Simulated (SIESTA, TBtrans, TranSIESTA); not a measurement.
# 5 layers of BaO(001) between Ca(100) leads (relaxed at zero bias, lead layers held): electron transport, part 2 of 5

How does 5 layers of BaO(001) between Ca(100) leads (relaxed at zero bias, lead layers held) carry current as the voltage rises? The current runs along the third cell vector; the first and last atoms are layers of the leads.

SIESTA 5.4.2, TranSIESTA 5.4.2 and TBtrans 5.4.2; PBE, numerical atomic orbitals (DZP), PseudoDojo norm-conserving files converted to PSML; Green functions with half-infinite leads (the session's first sound run).

So far. Step 2 (Relaxing the channel): The path lists 10 of the run's 11 geometries; the energy of the last one is missing from the table. From the first geometry to the last the energy changes by -0.387 eV. Step 3 (One principal layer of the lead): SIESTA lists orbital radii in bohr. The longest on the lead's atoms, 8.41 bohr, is 4.45 Å, so two such orbitals overlap up to 8.90 Å; the nearest atoms of layers two apart are 14.07 Å apart.

## (4) The junction at zero bias

This step: PBE, numerical atomic orbitals (DZP), PseudoDojo norm-conserving files converted to PSML; open system by non-equilibrium Green functions (TranSIESTA 5.4.2).

System of this step: 5 layers of BaO(001) between Ca(100) leads as built, then relaxed. The cell holds 23 atoms: 13 Ca, 5 O and 5 Ba. Its edges and angles: a = 3.903 Å, b = 3.903 Å, c = 49.120 Å, α = 90.0°, β = 90.0°, γ = 90.0°. Regions: left electrode layer, 4 atoms (4 Ca); scattering region, 15 atoms (5 Ca, 5 O and 5 Ba); right electrode layer, 4 atoms (4 Ca). The structure's axis is c.

The scattering region is made self-consistent with the leads attached; the density comes from a contour in the complex plane, and the charge is free to flow in or out.

File DEV.fdf:

```
SystemLabel DEV
NumberOfAtoms 23
NumberOfSpecies 3
%block ChemicalSpeciesLabel
  1 20 Ca
  2 8 O
  3 56 Ba
%endblock ChemicalSpeciesLabel
LatticeConstant 1.0 Ang
%block LatticeVectors
  3.903229 0.000000 0.000000
  0.000000 3.903229 0.000000
  0.000000 0.000000 49.120000
%endblock LatticeVectors
AtomicCoordinatesFormat Ang
%block AtomicCoordinatesAndAtomicSpecies
  0.000000 0.000000 1.380000 1
  1.951615 1.951615 4.140000 1
  0.000000 0.000000 6.900000 1
  1.951615 1.951615 9.660000 1
  0.000000 0.000000 12.301279 1
  1.951615 1.951615 14.882870 1
  1.951615 1.951615 17.576883 2
  0.000000 0.000000 17.557744 3
  0.000000 0.000000 20.385061 2
  1.951615 1.951615 20.382814 3
  1.951615 1.951615 23.176978 2
  0.000001 0.000001 23.176800 3
  0.000001 0.000001 25.970241 2
  1.951615 1.951615 25.971847 3
  1.951617 1.951617 28.780698 2
  0.000001 0.000001 28.798561 3
  1.951615 1.951615 31.472328 1
  0.000000 0.000000 34.064188 1
  1.951615 1.951615 36.751453 1
  0.000000 0.000000 39.460000 1
  1.951615 1.951615 42.220000 1
  0.000000 0.000000 44.980000 1
  1.951615 1.951615 47.740000 1
%endblock AtomicCoordinatesAndAtomicSpecies
XC.Functional GGA
XC.Authors PBE
PAO.BasisSize DZP
PAO.EnergyShift 0.01 Ry
PAO.SplitNorm 0.15
Mesh.Cutoff 300 Ry
ElectronicTemperature 300 K
Spin non-polarized
MaxSCFIterations 200
SCF.MustConverge true
SCF.DM.Tolerance 0.002
SCF.H.Tolerance 0.03 eV
TS.SCF.DM.Tolerance 0.0001
TS.SCF.H.Tolerance 2.205e-04 Ry
SCF.Mixer.Method Pulay
SCF.Mixer.Weight 0.05
SCF.Mixer.History 10
WriteMullikenPop 1
%block kgrid.MonkhorstPack
  8 0 0 0.0
  0 8 0 0.0
  0 0 2 0.0
%endblock kgrid.MonkhorstPack
%block TS.Elecs
  Left
  Right
%endblock TS.Elecs
%block TS.Elec.Left
  HS ELEC.TSHS
  DM-init bulk
  chemical-potential Left
  semi-inf-direction -A3
  electrode-position 1
  bulk true
  Eta 0.0001 eV
  Out-of-core true
  tbt.Out-of-core false
%endblock TS.Elec.Left
%block TS.Elec.Right
  HS ELEC.TSHS
  DM-init bulk
  chemical-potential Right
  semi-inf-direction +A3
  electrode-position end -1
  bulk true
  Eta 0.0001 eV
  Out-of-core true
  tbt.Out-of-core false
%endblock TS.Elec.Right
%block TS.ChemPots
  Left
  Right
%endblock TS.ChemPots
%block TS.ChemPot.Left
  mu V/2
  contour.eq
    begin
      C-Left
      T-Left
    end
%endblock TS.ChemPot.Left
%block TS.Contour.C-Left
  part circle
  from -70.0 eV + V/2 to -10 kT + V/2
  points 40
  method g-legendre
%endblock TS.Contour.C-Left
%block TS.Contour.T-Left
  part tail
  from prev to inf
  points 10
  method g-fermi
%endblock TS.Contour.T-Left
%block TS.ChemPot.Right
  mu -V/2
  contour.eq
    begin
      C-Right
      T-Right
    end
%endblock TS.ChemPot.Right
%block TS.Contour.C-Right
  part circle
  from -70.0 eV - V/2 to -10 kT - V/2
  points 40
  method g-legendre
%endblock TS.Contour.C-Right
%block TS.Contour.T-Right
  part tail
  from prev to inf
  points 10
  method g-fermi
%endblock TS.Contour.T-Right
TS.Elecs.Neglect.Principal true
TS.Contours.Eq.Pole 2.5 eV
%block TS.Contours.nEq
  neq
%endblock TS.Contours.nEq
%block TS.Contour.nEq.neq
  part line
  from -|V|/2 - 5 kT to |V|/2 + 5 kT
  delta 0.02 eV
  method mid-rule
%endblock TS.Contour.nEq.neq
Diag.ParallelOverK true
SaveElectrostaticPotential true
DM.UseSaveDM true
SolutionMethod transiesta
TS.Voltage 0 eV
TS.SCF.dQ.Converge false
TS.Contours.nEq.Eta 0.005 eV
```

The run is started by

```console
OMP_NUM_THREADS=1 mpirun -n 8 siesta DEV.fdf > main.scf0.out
```

The log of the run:

```text
[set-up: chosen lines alone; mixer, timer, moment and ruler lines and repeats of a warning are left out throughout]
                           *  WELCOME TO SIESTA  *
reinit: Reading from file DEV.fdf
reinit: System Label: DEV
Semicore shell(s) with  8 electrons included in the valence for Ca
Semicore shell(s) with  8 electrons included in the valence for Ba
# WARNING: This information might be incomplete!
siesta: System type = bulk
initatomlists: Number of atoms, orbitals, and projectors:     23   227   389
redata: Spin configuration                          = none
redata: Mesh Cutoff                                 =   300.0000 Ry
redata: Max. number of SCF Iter                     =      200
Total number of electrons:   210.000000
siesta: k-grid: Number of k-points = 77
Electrode: Left has very few k-points in the semi-infinite direction, at least 20 is recommended.
ts: Voltage                                         =    0.0000 Volts
ts: Electronic temperature                          =  300.000000 K
ts: Solution method                                 =    BTD
ts:           >> Electrodes <<
ts: >> Left
ts:   Semi-infinite direction for electrode         = negative wrt. E3
ts:   Chemical shift                                =    0.000000 eV
ts:   Electronic temperature                        =  300.000000 K
ts:   Bulk H, S in electrode region                 =    T
ts: >> Right
ts:   Semi-infinite direction for electrode         = positive wrt. E3
ts:   Chemical shift                                =    0.000000 eV
ts:   Electronic temperature                        =  300.000000 K
ts:   Bulk H, S in electrode region                 =    T
ts:            >> Residual contour <<
ts:    Number of poles                              =   16
ts:          >> Equilibrium contour <<
 Left principal cell is perfect!
 Right principal cell is perfect!
Attempting to read DM, EDM from TSDE file... Failed...
Attempting to read DM from file... Failed...
transiesta: Initialization run using siesta
InitMesh: MESH = 48 x 48 x 512 = 1179648
InitMesh: Mesh cutoff (required, used) =   300.000   300.279 Ry
[...]
iscf     Eharris(eV)        E_KS(eV)     FreeEng(eV)     dDmax    Ef(eV) dHmax(eV)
   scf:    1   -19573.685639   -19710.125322   -19710.144081  1.174956 -3.098684 63.786394
   scf:    2   -19384.239897   -19627.280473   -19627.301551  0.916008 -2.393798135.121656
   scf:    3   -19676.468452   -19724.236655   -19724.258253  1.014856 -3.245177 44.025012
   scf:    4   -19730.919198   -19729.914526   -19729.935186  0.208715 -3.115003 34.289268
   scf:    5   -19733.812136   -19734.271115   -19734.290738  0.136000 -3.110470 27.126331
   scf:    6   -19748.283582   -19743.353672   -19743.371724  0.297477 -3.055596  5.960946
   scf:    7   -19745.078962   -19744.996736   -19745.013532  0.275770 -3.120592 10.428370
   scf:    8   -19745.285976   -19745.441671   -19745.459793  0.086974 -3.183082  2.460924
   scf:    9   -19745.375898   -19745.484343   -19745.501898  0.057902 -3.174672  3.265984
   scf:   10   -19745.391997   -19745.461180   -19745.478684  0.040806 -3.179206  5.349683
   scf:   11   -19744.987372   -19745.491892   -19745.510661  0.083839 -3.237785  5.526946
   scf:   12   -19745.623731   -19745.566402   -19745.585228  0.034789 -3.285573  4.932371
   scf:   13   -19745.722922   -19745.669562   -19745.688100  0.032307 -3.280332  1.909803
   scf:   14   -19745.682720   -19745.676593   -19745.695043  0.003013 -3.278588  1.452333
   scf:   15   -19745.690645   -19745.686801   -19745.704918  0.008810 -3.274929  0.287286
   scf:   16   -19745.686894   -19745.686849   -19745.704956  0.000546 -3.275679  0.276898
   scf:   17   -19745.687432   -19745.687261   -19745.705306  0.001259 -3.275540  0.045779
   scf:   18   -19745.687360   -19745.687319   -19745.705341  0.000764 -3.276905  0.008654
SCF Convergence by DM+H criterion
max |DM_out - DM_in|         :     0.0007639510
max |H_out - H_in|      (eV) :     0.0086542545
SCF cycle converged after 18 iterations
[...]
*  WELCOME TO TRANSIESTA  *
[...]
transiesta: Initializing bulk DM in electrodes.
[...]
transiesta: Charge distribution, target =    210.00000
Total charge                  [Q]  :    209.95941
Device                        [D]  :    129.83841
Left                          [E1] :    39.70857
Left                 / device [C1] :     0.16765
Right                         [E2] :    39.70857
Right                / device [C2] :     0.24478
Other                         [O]  :      0.29143
Excess charge                [dQ]  : -4.05909E-02
ts-q:         D        E1        C1        E2        C2         dQ
ts-q:   129.924    39.709     0.547    39.709     0.469  0.649E+00
[...]
iscf     Eharris(eV)        E_KS(eV)     FreeEng(eV)     dDmax    Ef(eV) dHmax(eV)
ts-scf:    1   -23293.764201   -23293.794826   -23293.794826  0.157591 -3.276905 12.280411
ts-q:   130.058    39.709    -1.285    39.709     0.386 -0.113E+01
ts-scf:    2   -23052.095421   -23214.856882   -23214.856882  0.475968 -3.276905 70.323215
ts-q:   129.772    39.709     0.364    39.709    -0.378 -0.534E+00
[... further lines left out ...]
ts-q:   129.697    39.709     0.243    39.709     0.337 -0.147E-01
ts-scf:    9   -23290.322571   -23290.873980   -23290.873980  0.025050 -3.276905  3.907369
ts-q:   129.692    39.709     0.234    39.709     0.292 -0.743E-01
ts-scf:   10   -23289.989029   -23290.453317   -23290.453317  0.011638 -3.276905  3.224460
ts-q:   129.681    39.709     0.291    39.709     0.248 -0.713E-01
ts-scf:   11   -23290.841509   -23290.726708   -23290.726708  0.015080 -3.276905  1.928188
ts-q:   129.683    39.709     0.298    39.709     0.252 -0.581E-01
ts-scf:   12   -23290.954622   -23290.841363   -23290.841363  0.002921 -3.276905  1.962047
ts-q:   129.688    39.709     0.307    39.709     0.269 -0.271E-01
ts-scf:   13   -23291.411388   -23291.129387   -23291.129387  0.005883 -3.276905  1.543909
ts-q:   129.694    39.709     0.303    39.709     0.308  0.140E-01
ts-scf:   14   -23291.819837   -23291.497558   -23291.497558  0.010299 -3.276905  0.405148
ts-q:   129.698    39.709     0.320    39.709     0.295  0.219E-01
ts-scf:   15   -23291.595867   -23291.557646   -23291.557646  0.006095 -3.276905  0.833622
ts-q:   129.696    39.709     0.308    39.709     0.304  0.158E-01
ts-scf:   16   -23291.453877   -23291.510141   -23291.510141  0.003583 -3.276905  0.010743
ts-q:   129.696    39.709     0.308    39.709     0.303  0.152E-01
ts-scf:   17   -23291.499532   -23291.504809   -23291.504809  0.000155 -3.276905  0.001862
ts-q:   129.696    39.709     0.308    39.709     0.303  0.150E-01
ts-scf:   18   -23291.497432   -23291.501115   -23291.501115  0.000095 -3.276905  0.012019
ts-q:   129.696    39.709     0.308    39.709     0.304  0.155E-01
ts-scf:   19   -23291.508031   -23291.504600   -23291.504600  0.000136 -3.276905  0.015906
ts-q:   129.696    39.709     0.308    39.709     0.303  0.152E-01
ts-scf:   20   -23291.499643   -23291.502109   -23291.502109  0.000080 -3.276905  0.000821
SCF Convergence by DM+H criterion
max |DM_out - DM_in|         :     0.0000799714
max |H_out - H_in|      (eV) :     0.0008209904
     Q(TS) - Q(dev)          :     0.0151907940
SCF cycle converged after 20 iterations
[...]
siesta: E_KS(eV) =           -19745.8677
[...]
Max    1.039003    constrained
[...]
Max    0.965720    constrained
[...]
transiesta: Charge distribution, target =    210.00000
Total charge                  [Q]  :    210.01519
Device                        [D]  :    129.69569
Left                          [E1] :    39.70857
Left                 / device [C1] :     0.30767
Right                         [E2] :    39.70857
Right                / device [C2] :     0.30326
Other                         [O]  :      0.29143
Excess charge                [dQ]  :  1.51908E-02
[...]
siesta: Final energy (eV):
siesta:  Band Struct. =   -4790.635855
siesta:       Kinetic =    7004.650722
siesta:       Hartree =   15422.764329
siesta:         Edftu =       0.000000
siesta:       Eso     =       0.000000
siesta:    Ext. field =       0.000000
siesta:         Exch. =   -3764.416426
siesta:         Corr. =    -288.273949
siesta:     Bulk bias =       0.000000
siesta:   Exch.-corr. =   -4052.690375
siesta:  Ion-electron =  -38865.870867
siesta:       Ion-ion =     745.278514
siesta:       Ekinion =       0.000000
siesta: D3 dispersion =       0.000000
siesta:         Total =  -19745.867677
ts:         E-dN  =       0.000000
ts:     Band Stru =   -2627.648433
ts:       Kinetic =    4183.788312
ts:      Ion-elec =  -39590.642889
ts:         Total =  -23291.502109
siesta:         Fermi =      -3.276905
siesta: Atomic forces (eV/Ang):
siesta:      1    0.000001    0.000001    0.001832
siesta:      2   -0.000001   -0.000001    0.002835
siesta:      3    0.000001    0.000001   -0.174620
siesta:      4   -0.000001   -0.000001    1.039003
siesta:      5    0.000000    0.000002   -0.965720
siesta:      6   -0.000001   -0.000001   -0.057676
siesta:      7   -0.000001   -0.000000   -0.016637
siesta:      8    0.000003    0.000000   -0.065844
siesta:      9    0.000002    0.000002   -0.019921
siesta:     10   -0.000001   -0.000001   -0.025425
siesta:     11    0.000002    0.000003   -0.000727
siesta:     12   -0.000002   -0.000002    0.000829
siesta:     13    0.000000    0.000000    0.013879
siesta:     14    0.000004    0.000004    0.024283
siesta:     15   -0.000003   -0.000003    0.021566
siesta:     16    0.000004    0.000001    0.051812
siesta:     17    0.000001    0.000001    0.055561
siesta:     18    0.000001    0.000002    0.039162
siesta:     19   -0.000001   -0.000001    0.518935
siesta:     20    0.000001    0.000001   -0.541502
siesta:     21   -0.000001   -0.000001    0.089861
siesta:     22    0.000001    0.000001   -0.000190
siesta:     23   -0.000001   -0.000001    0.000285
siesta: ----------------------------------------
siesta:    Tot    0.000007    0.000007   -0.008417
[...]
WARNING: BASIS_ENTHALPY and BASIS_HARRIS_ENTHALPY files are deprecated. They will be removed in future releases.
[...]
Mulliken Atomic Populations:
Atom #   charge [q] valence [e]  Species
     1    -0.000000   10.000000  Ca
     2    -0.000000   10.000000  Ca
     3     0.003146    9.996854  Ca
     4    -0.011265   10.011265  Ca
     5     0.129482    9.870518  Ca
     6    -0.306812   10.306812  Ca
     7    -0.935477    6.935477  O
     8     1.116409    8.883591  Ba
     9    -1.032092    7.032092  O
    10     1.033896    8.966104  Ba
    11    -1.035949    7.035949  O
    12     1.025250    8.974750  Ba
    13    -1.031402    7.031402  O
    14     1.032373    8.967627  Ba
    15    -0.934892    6.934892  O
    16     1.118334    8.881666  Ba
    17    -0.292402   10.292402  Ca
    18     0.081139    9.918861  Ca
    19     0.030988    9.969012  Ca
    20    -0.007415   10.007415  Ca
    21     0.001496    9.998504  Ca
    22    -0.000000   10.000000  Ca
    23     0.000000   10.000000  Ca
--------------------
 Total    -0.015191
[...]
Job completed
Job completed
```

Wall time 1.7 min (8 MPI ranks of Arm Neoverse N1, shared host); peak memory 1.9 GiB.

Numbers from this step:

```
orbitals                         : 227
excess charge of the open region : 0.0152 e
```

The open region is not held to a fixed charge; it ends 0.015 electron over neutrality, which is small.

[end of part 2 of 5]

[Logs are printed without paths, hosts, clocks, repeated set-up lines and the standing remarks that a program may print on its own settings, such as how far it seeks lower states.]

[Hosts, paths, dates, database ids (printed as entryN), source tags and the programs' standing remarks are cut or masked in the printed files.]

[The hand estimate by Mott's formula is printed only where it lies within 25 % of the full integral.]
